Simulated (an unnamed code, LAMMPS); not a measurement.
# Liquid N-methylformamide at 298 K (108 atoms) in motion, part 4 of 4

Aim: follow liquid N-methylformamide at 298 K (108 atoms) for a short time with forces from DFT, then look at structure and electrons in the last frame.

unnamed code; Kohn-Sham DFT, PBE+D3(BJ), PAW (set soft_2), plane waves.

The cell: 24 C, 12 N, 12 O and 60 H. The network of contacts between molecules at the start is that of the classical potential that made the cell. The density was typed from a rule of thumb and may lie off the real one at this temperature. The Brillouin zone is sampled at Γ only, in a cell whose shortest periodic width is 11 Å.

So far, density (g/cm³): step 5 (distances and neighbours late in the run) 1.00.

### 6. Single point at the last frame (continued)

Valence density in the bc plane at fractional x = 0.406, with atoms of N and C and H and O within 0.2 Å of it. It is the smooth field of the valence electrons, not physical close to the nuclei.

Ten steps, logarithmic in the rise over the least value, from '_' (0.0 e/Å³) to '@' (6.0 e/Å³), each cell a mean:
```
..::::::::::----::..______..--++****######**==--::::..____..
--==++====++####++--..______..::----++****++--....________::
++**##****##%%%%##==::..________....--==++==::..________..::
==**####**##%%%%**==::....__________..::::::..__________..::
==**##**++++****==--....________________....______________::
==**##++--::::::::..__________________....::......________..
--==++--..____________________________::--======::..______..
........____________________________..::==++****++--....____
____________________________________..--++**####++--::......
..__________________________________..==++******==--::::::::
--..__________________....::....____::==****++==::::::======
++--..______________..::------::..__..--====--::..::==##%%##
##==..______________..--==++==--..____........__..::++%%@@@@
**--..____________..::==******==::________________::==##%%%%
--::::....________..--++####**==::________________..::==++==
::------::..______..--++**##**==::______________..........::
::--====--::..____..::--++**++--......::----::::--::....__..
..--======--::..____..::--==--::....::++**++++++++++--..____
..--++****++--::________..::....__..--++####******++--..____
--++**####**==::..________________..::--++******++--::..__..
==**######**==::..____________........::==**##**++--..____::
==****++++==--::____________..--====----==##%%%%**==::..__::
::------::::::..__________..--++####**++**%%%%%%##++--..__..
..................________..==**%%%%############**==::..____
```
Columns run along b (10.6 Å), rows up along c (10.6 Å). Atoms in or near the plane, at fractional coordinates: N at (0.75, 0.07), C at (0.66, 0.99), H at (0.66, 0.24), O at (0.95, 0.47), H at (0.68, 0.55), C at (0.13, 0.16), H at (0.04, 0.11), C at (0.44, 0.38), C at (0.08, 0.85), N at (0.22, 0.87), H at (0.06, 0.75).

Mean Löwdin charges: C -0.01, H +0.21, N -0.27, O -0.44 e (they miss 1.4 % of the electrons, so they add up to more than the cell's charge). The largest share in the top eV of filled states is O p (53 % of the projected weight), and in the lowest eV of empty states C p (52 % of the projected weight).

A closer look about C48, which bears the longest force: 8 atoms, nearest first, numbered in the order of the input, with positions taken from that point.

| atom | x | y | z | distance (Å) | bonds | Löwdin charge (e) | Fx | Fy | Fz (eV/Å) |
| --- | --- | --- | --- | --- | --- | --- | --- | --- | --- |
| C48 | 0.00 | 0.00 | 0.00 | 0.00 | 3 | 0.33 | -2.37 | -4.11 | 3.54 |
| H54 | 0.28 | -0.35 | 1.02 | 1.12 | 1 | 0.14 | 0.83 | 0.37 | 0.10 |
| O49 | 0.53 | 0.89 | -0.59 | 1.19 | 1 | -0.43 | 1.34 | 2.35 | -2.13 |
| N47 | -1.08 | -0.78 | -0.27 | 1.36 | 3 | -0.27 | -0.33 | 0.88 | -2.87 |
| H53 | -1.39 | -1.55 | 0.36 | 2.12 | 1 | 0.33 | 0.11 | 0.83 | 0.16 |
| C46 | -1.85 | -0.52 | -1.54 | 2.46 | 4 | -0.36 | 0.99 | 0.32 | 0.33 |
| H52 | -1.23 | 0.04 | -2.26 | 2.57 | 1 | 0.20 | -0.04 | 0.12 | 0.60 |
| H8 | 2.43 | 1.00 | -0.32 | 2.65 | 1 | 0.31 | 0.92 | 0.92 | 0.07 |

The column of bonds counts only the pairs H-C within 1.34 Å, H-N within 1.27 Å, C-N within 1.79 Å, C-O within 1.68 Å; other neighbours, such as metal atoms beside each other in a compound, aren't counted, and periodic images can show an atom twice.

### 7. Outcome

```
mean temperature, second half                                : 338.1 K
temperature swing, second half                               : 20.37 K
slope of the conserved energy against time, by least squares : 0.0201 meV/atom/ps
free energy per atom                                         : -170.3936 eV/atom
pressure                                                     : 0.4066 GPa
r.m.s. force component                                       : 1.078 eV/Å
gap (highest filled to lowest empty level)             : 4.272 eV
wall time of the 3 DFT runs                                  : 34 min
```

Over the second half of 329 fs the temperature averages 338 K with swings of 20 K r.m.s. The conserved energy stays within 0.13 meV/atom, peak to peak. The run spans 0.33 ps, too short for its means to be equilibrium values. Counting bonds as in the table, 50 % of C atoms have 3 and as many 4, all H atoms have 1, all N atoms have 3 and all O atoms have 1 bonded neighbour. Filled and empty levels are parted by 4.27 eV (at Γ alone); a semilocal functional tends to put such gaps too low. In a disordered cell it changes from sample to sample and from frame to frame.

Caveats: The network of contacts between molecules at the start is that of the classical potential that made the cell; DFT moved the atoms only locally, and no bond changed. The pressure of a single frame lacks the kinetic term, about 0.43 GPa here.

Wall times in the study that this comes from, which may hold more runs than are used here (H5C2NO, 108 atoms), on shared hosts:

| program | run | level | k-mesh | cutoff | hardware | wall time |
| --- | --- | --- | --- | --- | --- | --- |
| unnamed code | SCF | PBE+D3(BJ) | 1×1×1 | 420 eV | 4 threads of Arm Neoverse V2 | 5.5 s |
| unnamed code | dynamics of 658 steps | PBE+D3(BJ) | 1×1×1 | 420 eV | 4 threads of Arm Neoverse V2 | 34 min |
| unnamed code | SCF and DOS | PBE+D3(BJ) | 1×1×1 | 420 eV | 4 threads of Arm Neoverse V2 | 9.9 s |

[Logs are printed without paths, hosts, clocks, repeated set-up lines and the standing remarks that a program may print on its own settings, such as how far it seeks lower states.]

[Hosts, paths, dates, database ids (printed as entryN), source tags and the programs' standing remarks are cut or masked in the printed files.]
